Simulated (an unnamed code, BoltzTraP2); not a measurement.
# Band extrema and thermoelectric coefficients of CaCeS3 (invented, perovskite type)

Aim: where do the bands of CaCeS3 (invented, perovskite type) have their extrema, how heavy are electrons and holes, and what Seebeck coefficient follows?

Program: the unnamed code. Level of theory: DFT PBEsol, scalar-relativistic, plane waves, PAW. Results are calculated unless marked as measured.

## (1) The starting structure

The structure is cubic, space group Pm-3m (No. 221). The conventional cell has a = 5.420 Å, b = 5.420 Å, c = 5.420 Å, α = 90.00°, β = 90.00°, γ = 90.00°. Ca has 12 S at 3.83 Å nearest. Ce has 6 S at 2.71 Å nearest. Nearest to S lie 2 Ce at 2.71 Å. Farther neighbours and most contacts between anions are not listed.

## (2) A first look on a coarse mesh

A coarse mesh with broad smearing shows cheaply whether there is a gap and how far the cell is from rest. The later settings follow from it.

Input file input.yaml:

```yaml
crystal:
  lattice:
    - [5.42, 0.0, 0.0]
    - [0.0, 5.42, 0.0]
    - [0.0, 0.0, 5.42]
  atoms:
    - { symbol: Ca, position: [0.0, 0.0, 0.0] }
    - { symbol: Ce, position: [0.5, 0.5, 0.5] }
    - { symbol: S, position: [0.5, 0.5, 0.0] }
    - { symbol: S, position: [0.5, 0.0, 0.5] }
    - { symbol: S, position: [0.0, 0.5, 0.5] }
kpoints:
  mp_grid: { grid: [4, 4, 4] }
hamiltonian:
  xc: pbesol
scf:
  occupations: { method: gaussian, width: 0.1 }
output:
  forces: true
  stress: true
  eigenvalues: true
```

Launch:

```console
> dft run input.yaml --threads 4 --pin off --max-ram 9216MiB --backend cpu --events-out ev --progress --plain --runs-dir out
```

Numbers of over 12 decimals in the logs are rounded to 6 here.

Output:

```text
band count auto-derived: 30 (N_el = 40.0; filled up to band 20; 25 by the electrons, moments and atoms)
Engine: dft, aarch64-unknown-linux-gnu
Pseudopotentials: kind: paw
Pseudopotential: Ca, paw, valence charge 10, recommended cutoff 420 eV (normal), Ca.paw
Pseudopotential: Ce, paw, valence charge 12, recommended cutoff 420 eV (normal), Ce.paw
Pseudopotential: S, paw, valence charge 6, recommended cutoff 420 eV (normal), S.paw
Functional definition: PBEsol
  exchange = pbesol_x
  correlation = pbesol_c
Crystal: 5 atoms, lattice volume = 159.220 Å³
Basis set: ecut = 420 eV, 3119 PW (Γ), exchange–correlation on 80×80×80 points (8 copies of the dense FFT grid, shifted against one another)
Bands: 30, of which v1, the nominal top of the filled ones, is band 20 counted from 1 (19 counted from 0)
Symmetry: 48 space group operations
Space group: Pm-3m (ITA 221), of the structure as read, at distance tolerance 5.4e-5 Å
k-points: 10 of 64
Non-local potential: Ca, projectors of the file, l = 0: 3, l = 1: 2, l = 2: 2
Non-local potential: Ce, projectors of the file, l = 0: 3, l = 1: 2, l = 2: 2, l = 3: 3
Non-local potential: S, projectors of the file, l = 0: 2, l = 1: 2, l = 2: 2
PAW form: soft (Blöchl's): semilocal exchange-correlation on the pseudo side does not see the compensation charge
PAW frozen core: Ca, regenerated for the run's functional, and the local potential with it (the file was generated under x = pbe(κ = 0.804, μ = 0.219515), c = pbe(β = 0.066725))
PAW frozen core: Ce, regenerated for the run's functional, and the local potential with it (the file was generated under x = pbe(κ = 0.804, μ = 0.219515), c = pbe(β = 0.066725))
PAW frozen core: S, regenerated for the run's functional, and the local potential with it (the file was generated under x = pbe(κ = 0.804, μ = 0.219515), c = pbe(β = 0.066725))
PAW one-centre angular grid: Ca, 110 points (default); XC on 64 Gauss nodes
PAW one-centre angular grid: Ce, 590 points (default); XC on 64 Gauss nodes
PAW one-centre angular grid: S, 110 points (default); XC on 64 Gauss nodes
Initial density: superposition of atomic densities (neutral atoms: chi_scale 0, normalization atom), corrected by the library's trained network
Initial wavefunctions: pseudopotential atomic-orbital guess
Functional: x = pbesol(κ = 0.804, μ = 0.123457), c = pbesol(β = 0.046)
SCF iter   1: F=—  HF=-10940.219691 eV  |F-HF|=—  |Δ(HF+E_count)|=         —  Δρ=1.59e-2  dr2=7.05e-1  ethr=1.77e-3  ⟨swp⟩=11.2  Hψ=1648  notcnv=0
preconditioner: auto → Resta (q_TF=auto, 2.167 Å⁻¹)  ε∞=8.5  [insulator: Δε(μ)=0.401 eV  Ē_g=5.253 eV  σ=0.100 eV  W_gap=1.00  n_scr=26 (ndim 8)  ℏωp=14.4 eV  f_vac=0.006  D(μ)=0.03/eV (n_scr^D=0)  ε∞_Penn≈8.5]
SCF iter   2: F=—  HF=-10940.185881 eV  |F-HF|=—  |Δ(HF+E_count)|=   3.38e-2  Δρ=8.81e-3  dr2=2.04e-1  ethr=1.76e-3  ⟨swp⟩=1.0  Hψ=380  notcnv=0
SCF iter   3: F=—  HF=-10940.171452 eV  |F-HF|=—  |Δ(HF+E_count)|=   1.44e-2  Δρ=1.88e-3  dr2=8.52e-3  ethr=5.11e-4  ⟨swp⟩=2.0  Hψ=387  notcnv=0  defer=1
SCF iter   4: F=—  HF=-10940.170509 eV  |F-HF|=—  |Δ(HF+E_count)|=   9.43e-4  Δρ=2.83e-4  dr2=1.62e-4  ethr=2.13e-5  ⟨swp⟩=1.9  Hψ=311  notcnv=0  defer=1
SCF iter   5: F=—  HF=-10940.170514 eV  |F-HF|=—  |Δ(HF+E_count)|=   5.33e-6  Δρ=4.53e-5  dr2=9.14e-6  ethr=4.05e-7  ⟨swp⟩=2.3  Hψ=385  notcnv=0  defer=1
SCF iter   6: F=—  HF=-10940.170604 eV  |F-HF|=—  |Δ(HF+E_count)|=   9.02e-5  Δρ=1.49e-5  dr2=9.35e-7  ethr=2.29e-8  ⟨swp⟩=2.0  Hψ=384  notcnv=0  defer=8
SCF iter   7: F=—  HF=-10940.170604 eV  |F-HF|=—  |Δ(HF+E_count)|=   1.12e-7  Δρ=5.69e-6  dr2=1.02e-7  ethr=2.50e-10  ⟨swp⟩=10.4  Hψ=1444  notcnv=0
SCF iter   8: F=-10940.170604 eV  HF=-10940.170604 eV  |F-HF|=5.98e-10  |Δ(HF+E_count)|=   2.21e-9  Δρ=6.48e-7  dr2=9.96e-10  ethr=2.50e-10  ⟨swp⟩=4.3  Hψ=872  notcnv=0
SCF 1 converged in 8 iterations: F = -10940.170604 eV  dr2 = 9.96e-10
  greatest PAW one-centre occupation: 0.995 electrons in one spin orbital (limit 2), on the Ca atom at site 0 (counted from 0), in its partial waves of l = 0
SCF converged after 8 iterations
Free energy (F): -10940.170604 eV
Harris-Foulkes:  -10940.170604 eV  (|F-HF|=5.98e-10)
Internal energy: -10940.170604 eV  (E = F + TS)
E sigma→0 (E₀):  -10940.170604 eV
Entropy (-TS):   -0.000000 eV (-0.000 meV/atom)
Fermi energy:    5.088542 eV
--- Per-component energies (eV) ---
  E_band       = -303.182572
  E_kinetic    = 965.514904
  E_local      = -1957.908393  (includes V_loc(G=0)·N_el)
  E_nonlocal   = 98.594288
  E_hartree    = 655.497102
  E_xc         = -645.050833
  E_vxc        = -678.025750  (∫ρ·V_xc dr)
  E_paw        = -7974.224025  (= ΣΔE_a)
  E_vpaw       = -42.351187  (= ΣTr[D̂ρ^β])
  E_aug_tail   = -0.000001  (compensation charges beyond the density's cutoff)
  E_ewald      = -2083.124585
  E_core_change = 0.530938  (= ΣΔE_core)
  E_smearing   = -0.000000  (= −TS)
  E_closure    = 0.000000  (closes the sum)
  Σ components = -10940.170604   (vs F -10940.170604, Δ=0.00e0)
--- Forces (eV/Å), atoms counted from 1 ---
  atom   1  Ca    -0.00000000     0.00000000     0.00000000
  atom   2  Ce     0.00000000     0.00000000    -0.00000000
  atom   3  S      0.00000000     0.00000000     0.00000000
  atom   4  S      0.00000000    -0.00000000     0.00000000
  atom   5  S      0.00000000     0.00000000     0.00000000
  max |Σ_I F_I| component: 2.85e-29 eV/Å
--- Stress (GPa, compression-positive) ---
       -5.951809      -0.000000       0.000000
       -0.000000      -5.951809       0.000000
       -0.000000      -0.000000      -5.951809
  P = ⅓ Tr σ = -5.9518 GPa (-59.518 kbar)
--- Band table (eV; the first three rows and the last of 10) ---
  k-point 0: bands = [... 16 lower, 3.6913, 3.9748, 3.9748, 3.9748, 5.5399, 5.8708, 5.8708, 5.8708, ... 6 higher]
  k-point 1: bands = [... 16 lower, 3.4452, 3.4964, 3.9549, 3.9549, 5.5301, 5.6809, 5.6809, 5.8268, ... 6 higher]
  k-point 2: bands = [... 16 lower, 3.2104, 3.3269, 3.9476, 3.9476, 5.5213, 5.6083, 5.6083, 5.7871, ... 6 higher]
  k-point 9: bands = [... 16 lower, 1.9613, 4.7298, 4.7298, 4.7298, 5.4329, 5.5341, 5.5341, 5.5341, ... 6 higher]
```

The job ended after 1.1 s (4 threads of Arm Neoverse V2, shared host; peak memory 0.46 GiB; 3.5 s of CPU time).

Reading the cycles: dr2 is the Hartree energy of the density residual (eV), the measure of convergence; HF is the Harris–Foulkes estimate of the energy, which meets the free energy F at convergence.

A gap read on the k-mesh alone can miss the band edges.

Numbers from this step:

- free energy: -10940.1706 eV
- pressure: -5.952 GPa
- energy per atom: -2188.0341 eV
- volume per atom: 31.84 Å³
- VBM k: -0.5, -0.5, -0.5
- CBM k: -0.5, -0.5, -0.5
- gap on the ground-state mesh: 0.7031 eV
- direct gap on the ground-state mesh: 0.7031 eV

The cell starts stretched (-6.0 GPa), and the mesh shows a gap of 0.70 eV.

## (3) Relaxation

Gaps and masses hang on the geometry, which is therefore relaxed at this level first.

input.yaml, the sections that differ from step 2:

```yaml
kpoints:
  mp_grid: { grid: [6, 6, 6] }
scf:
  occupations: { method: gaussian, width: 0.02 }
relax:
  adjacent_minimum: "off"
  f_tol: 0.005
  max_steps: 80
  cell: { stress_tol: 0.05 }
# crystal, hamiltonian, output: as in step 2
```

Output:

```text
[...]
Crystal: 5 atoms, lattice volume = 159.220 Å³
Basis set: ecut = 420 eV, 3119 PW (Γ), exchange–correlation on 80×80×80 points (8 copies of the dense FFT grid, shifted against one another)
Bands: 30, of which v1, the nominal top of the filled ones, is band 20 counted from 1 (19 counted from 0)
Symmetry: 48 space group operations
[...]
k-points: 20 of 216
[...]
SCF iter   1: F=—  HF=-10940.217489 eV  |F-HF|=—  |Δ(HF+E_count)|=         —  Δρ=1.63e-2  dr2=7.40e-1  ethr=1.77e-3  ⟨swp⟩=11.6  Hψ=3320  notcnv=0
[...]
SCF iter   8: F=-10940.167953 eV  HF=-10940.167953 eV  |F-HF|=8.42e-10  |Δ(HF+E_count)|=   6.21e-9  Δρ=7.39e-7  dr2=1.28e-9  ethr=2.50e-10  ⟨swp⟩=9.8  Hψ=2442  notcnv=0
SCF 1 converged in 8 iterations: F = -10940.167953 eV  dr2 = 1.28e-9
[...]
relax step   1: F+E_penalty+E_count = -10940.16795344 eV  Δ(F+E_penalty+E_count) = +0.000e0 eV  max|allowed force component| = 8.204e-30 eV/Å  Δτ_max = 0.0000 Å  P = -5.938 GPa  Ω = 159.220 Å³  (8 SCF iters, dr2 threshold 1.00e-7 eV, accepted)
Crystal: 5 atoms, lattice volume = 137.035 Å³
Basis set: ecut = 420 eV, 2721 PW (Γ), exchange–correlation on 80×80×80 points (8 copies of the dense FFT grid, shifted against one another)
[...]
iter 1 solved again at ethr=7.96e-4 eV; its pass at ethr=3.10e-3 eV (dr2=3.18e-1 eV) is discarded
[...]
SCF iter   7: F=-10940.559018 eV  HF=-10940.559018 eV  |F-HF|=1.93e-8  |Δ(HF+E_count)|=   2.29e-7  Δρ=4.82e-6  dr2=3.18e-8  ethr=1.25e-9  ⟨swp⟩=6.8  Hψ=2657  notcnv=0
SCF 2 converged in 7 iterations: F = -10940.559018 eV  dr2 = 3.18e-8
relax step   2: F+E_penalty+E_count = -10940.55901814 eV  Δ(F+E_penalty+E_count) = -3.911e-1 eV  max|allowed force component| = 1.893e-29 eV/Å  Δτ_max = 0.0000 Å  P = +1.284 GPa  Ω = 137.035 Å³  energy of the carried Pulay correction = +6.716e-4 eV  (7 SCF iters, dr2 threshold 5.00e-7 eV, accepted)
Crystal: 5 atoms, lattice volume = 140.515 Å³
Basis set: ecut = 420 eV, 2777 PW (Γ), exchange–correlation on 80×80×80 points (8 copies of the dense FFT grid, shifted against one another)
[...]
SCF iter   6: F=-10940.569504 eV  HF=-10940.569504 eV  |F-HF|=2.27e-9  |Δ(HF+E_count)|=   1.39e-7  Δρ=3.23e-6  dr2=1.10e-8  ethr=4.56e-10  ⟨swp⟩=3.5  Hψ=2353  notcnv=0
SCF 3 converged in 6 iterations: F = -10940.569504 eV  dr2 = 1.10e-8
relax step   3: F+E_penalty+E_count = -10940.56950415 eV  Δ(F+E_penalty+E_count) = -1.049e-2 eV  max|allowed force component| = 6.469e-29 eV/Å  Δτ_max = 0.0000 Å  P = -0.275 GPa  Ω = 140.515 Å³  energy of the carried Pulay correction = +5.596e-4 eV  (6 SCF iters, dr2 threshold 5.00e-7 eV, accepted)
[...]
relax step   4: F+E_penalty+E_count = -10940.57008160 eV  Δ(F+E_penalty+E_count) = -5.775e-4 eV  max|allowed force component| = 3.589e-30 eV/Å  Δτ_max = 0.0000 Å  P = -0.009 GPa  Ω = 139.888 Å³  energy of the carried Pulay correction = +5.796e-4 eV  (6 SCF iters, dr2 threshold 1.89e-7 eV, accepted)
Basis set: ecut = 420 eV, 2777 PW (Γ), exchange–correlation on 72×72×72 points (8 copies of the dense FFT grid, shifted against one another)
[...]
SCF iter   6: F=-10940.569384 eV  HF=-10940.569384 eV  |F-HF|=0.00e0  |Δ(HF+E_count)|=    0.00e0  Δρ=1.22e-8  dr2=2.38e-13  ethr=1.00e-12  ⟨swp⟩=3.0  Hψ=2054  notcnv=0
SCF 5 converged in 6 iterations: F = -10940.569384 eV  dr2 = 2.38e-13
relax step   5: F+E_penalty+E_count = -10940.56938394 eV  Δ(F+E_penalty+E_count) = +6.977e-4 eV  max|allowed force component| = 5.259e-30 eV/Å  Δτ_max = 0.0000 Å  P = -0.006 GPa  Ω = 139.888 Å³  stress off target by 6.43e-3 GPa  SCF on the basis re-selected at this cell (its energy is not comparable with the rows above)  (6 SCF iters)
basis re-selected at this cell: Δ(F+E_penalty+E_count) = +6.977e-4 eV, ΔP = +0.002 GPa vs the last step (what re-selecting the basis moved, of the pressure what is left beyond the Pulay correction that the steps carried, after the strain that the cell walked since its last selection, with what the two solves' SCF thresholds leave and, on support functions, any second-order correction that the steps lacked; it is no measure of the basis error at this ecutwfc). The dense FFT grid was sized anew with the basis: this SCF ran on 36×36×36 points, the steps before it on 40×40×40, so part of this shift can come from that change (see relax.cell in the input reference). [rest of the remark cut]
SCF converged after 6 iterations
Free energy (F): -10940.569384 eV
[...]
Internal energy: -10940.569384 eV  (E = F + TS)
E sigma→0 (E₀):  -10940.569384 eV
Fermi energy:    6.482964 eV
[...]
--- Stress (GPa, compression-positive) ---
       -0.006426       0.000000       0.000000
       -0.000000      -0.006426      -0.000000
        0.000000      -0.000000      -0.006426
  P = ⅓ Tr σ = -0.0064 GPa (-0.064 kbar)
--- Band table (eV; the first three rows and the last of 20) ---
  k-point 0: bands = [... 16 lower, 4.7462, 5.3821, 5.3821, 5.3821, 7.1930, 7.4452, 7.5831, 7.5831, ... 6 higher]
  k-point 1: bands = [... 16 lower, 4.6128, 4.7857, 5.3746, 5.3746, 7.1805, 7.3501, 7.3501, 7.5393, ... 6 higher]
  k-point 2: bands = [... 16 lower, 4.3581, 4.3795, 5.3689, 5.3689, 7.1621, 7.2628, 7.2628, 7.4993, ... 6 higher]
  k-point 19: bands = [... 16 lower, 2.8672, 6.0014, 6.0014, 6.0014, 6.9640, 7.1093, 7.1093, 7.1093, ... 6 higher]
--- Relaxed structure (4 steps of the walk, 4 accepted, 1 SCFs on fresh bases) ---
  F+E_penalty+E_count = -10940.56938394 eV   max|allowed force component| = 5.259e-30 eV/Å   (the final SCF, on the basis selected at the relaxed cell)
  cell:  # Å, volume = 139.8882 Å³
    - [5.191112, 0, 0]
    - [0, 5.191112, 0]
    - [0, 0.0, 5.191112]
  atoms:
    - { symbol: Ca, position: [0, 0, 0] }
    - { symbol: Ce, position: [0.5, 0.5, 0.5] }
    - { symbol: S, position: [0.5, 0.5, 0] }
    - { symbol: S, position: [0.5, 0, 0.5] }
    - { symbol: S, position: [0, 0.5, 0.5] }
```

It took 7.5 s on 4 threads; peak memory 0.52 GiB.

Step by step:

| step | energy less that of the first step (eV) | largest force component (eV/Å) | pressure (GPa) | volume (Å³) |
| --- | --- | --- | --- | --- |
| 1 | 0.0000 | 0.0000 | -5.94 | 159.22 |
| 2 | -0.3911 | 0.0000 | 1.28 | 137.04 |
| 3 | -0.4016 | 0.0000 | -0.28 | 140.52 |
| 4 | -0.4021 | 0.0000 | -0.01 | 139.89 |
| 5* | -0.4014 | 0.0000 | -0.01 | 139.89 |

Relaxation steps marked * repeat the geometry before them on a plane-wave basis chosen anew for their cell, so energy and pressure can jump there.

The run keeps the 48 symmetry operations that it works with, so distortions that break them were not tested.

```csv
"conventional cell, symmetrised",before,after,change
a (Å),5.420,5.191,-4.2 %
b (Å),5.420,5.191,-4.2 %
c (Å),5.420,5.191,-4.2 %
volume (Å³/atom),31.84,27.98,-12.1 %
```

The relaxed structure:

```
Ca Ce S
1.0
     5.19111    0.00000    0.00000
     0.00000    5.19111    0.00000
     0.00000    0.00000    5.19111
Ca Ce S
1 1 3
Direct
  0.00000 0.00000 0.00000
  0.50000 0.50000 0.50000
  0.50000 0.50000 0.00000
  0.50000 0.00000 0.50000
  0.00000 0.50000 0.50000
```

This step gave:

| Item | Value |
| --- | --- |
| free energy | -10940.5694 eV |
| pressure | -0.006426 GPa |
| energy per atom | -2188.1139 eV |
| volume per atom | 27.98 Å³ |
| gap on the ground-state mesh | 0.9626 eV |
| direct gap on the ground-state mesh | 0.9626 eV |

The relaxation ends with a pressure of -0.01 GPa.

## (4) Relaxation

This relaxation starts from the cell in which the run before ended, with a plane-wave basis chosen for that cell.

Edit input.yaml of step 3 so:

```diff
@@ -2,5 +2,5 @@
   lattice:
-    - [5.42, 0.0, 0.0]
-    - [0.0, 5.42, 0.0]
-    - [0.0, 0.0, 5.42]
+    - [5.191112022, 0.0, 0.0]
+    - [0.0, 5.191112022, 0.0]
+    - [0.0, 0.0, 5.191112022]
   atoms:
```

Output:

```text
[...]
Crystal: 5 atoms, lattice volume = 139.888 Å³
Basis set: ecut = 420 eV, 2777 PW (Γ), exchange–correlation on 72×72×72 points (8 copies of the dense FFT grid, shifted against one another)
Bands: 30, of which v1, the nominal top of the filled ones, is band 20 counted from 1 (19 counted from 0)
Symmetry: 48 space group operations
[...]
k-points: 20 of 216
[...]
--- Relaxed structure (1 steps of the walk, 1 accepted, 1 SCFs on fresh bases) ---
[...]
cell:  # Å, volume = 139.8882 Å³
    - [5.191112022, 0.0, 0.0]
    - [0.0, 5.191112022, 0.0]
    - [0.0, 0.0, 5.191112022]
  atoms:
    - { symbol: Ca, position: [0.0, 0.0, 0.0] }
    - { symbol: Ce, position: [0.5, 0.5, 0.5] }
    - { symbol: S, position: [0.5, 0.5, 0.0] }
    - { symbol: S, position: [0.5, 0.0, 0.5] }
    - { symbol: S, position: [0.0, 0.5, 0.5] }
[key lines of the parts left out:]
SCF converged after 6 iterations
Free energy (F): -10940.569384 eV
Fermi energy:    6.482964 eV
P = ⅓ Tr σ = -0.0064 GPa (-0.064 kbar)
```

Run time: 2.9 s. Hardware: 4 threads; peak memory 0.48 GiB; 10 s of CPU time.

Little changed from the start: no atom moved by 0.005 Å and no cell edge by 0.1 %.

This step gave:

| Quantity | Value |
| --- | --- |
| pressure | -0.006425 GPa |

## (5) Tighter thresholds

The runs that follow take small differences, which need a base closer to rest than an ordinary relaxation gives.

Edit input.yaml of step 4 so:

```diff
@@ -16,3 +16,3 @@
 scf:
-  occupations: { method: gaussian, width: 0.02 }
+  occupations: { method: fixed }
 output:
@@ -23,4 +23,4 @@
   adjacent_minimum: "off"
-  f_tol: 0.005
-  max_steps: 80
-  cell: { stress_tol: 0.05 }
+  f_tol: 0.001
+  max_steps: 60
+  cell: { stress_tol: 0.01 }
```

Output:

```text
[...]
Crystal: 5 atoms, lattice volume = 139.888 Å³
Basis set: ecut = 420 eV, 2777 PW (Γ), exchange–correlation on 72×72×72 points (8 copies of the dense FFT grid, shifted against one another)
Bands: 25, of which v1, the nominal top of the filled ones, is band 20 counted from 1 (19 counted from 0)
Symmetry: 48 space group operations
[...]
k-points: 20 of 216
[...]
--- Relaxed structure (1 steps of the walk, 1 accepted, 1 SCFs on fresh bases) ---
[...]
cell:  # Å, volume = 139.8882 Å³
    - [5.191112022, 0.0, 0.0]
    - [0.0, 5.191112022, 0.0]
    - [0.0, 0.0, 5.191112022]
  atoms:
    - { symbol: Ca, position: [0.0, 0.0, 0.0] }
    - { symbol: Ce, position: [0.5, 0.5, 0.5] }
    - { symbol: S, position: [0.5, 0.5, 0.0] }
    - { symbol: S, position: [0.5, 0.0, 0.5] }
    - { symbol: S, position: [0.0, 0.5, 0.5] }
[key lines of the parts left out:]
SCF converged after 7 iterations
Free energy (F): -10940.569384 eV
Fermi energy:    6.001441 eV
P = ⅓ Tr σ = -0.0064 GPa (-0.064 kbar)
```

The job ended after 2.9 s (4 threads; peak memory 0.46 GiB; 10 s of CPU time).

Little changed from the start: no atom moved by 0.005 Å and no cell edge by 0.1 %.

This step gave:

* pressure: -0.006426 GPa

(Continued in part 2 of 4.)

[Launcher and loader lines and one remark on files are left out of these logs.]

[Logs are printed without paths, hosts, clocks, repeated set-up lines and the standing remarks that a program may print on its own settings, such as how far it seeks lower states.]

[Hosts, paths, dates, database ids (printed as entryN), source tags and the programs' standing remarks are cut or masked in the printed files.]
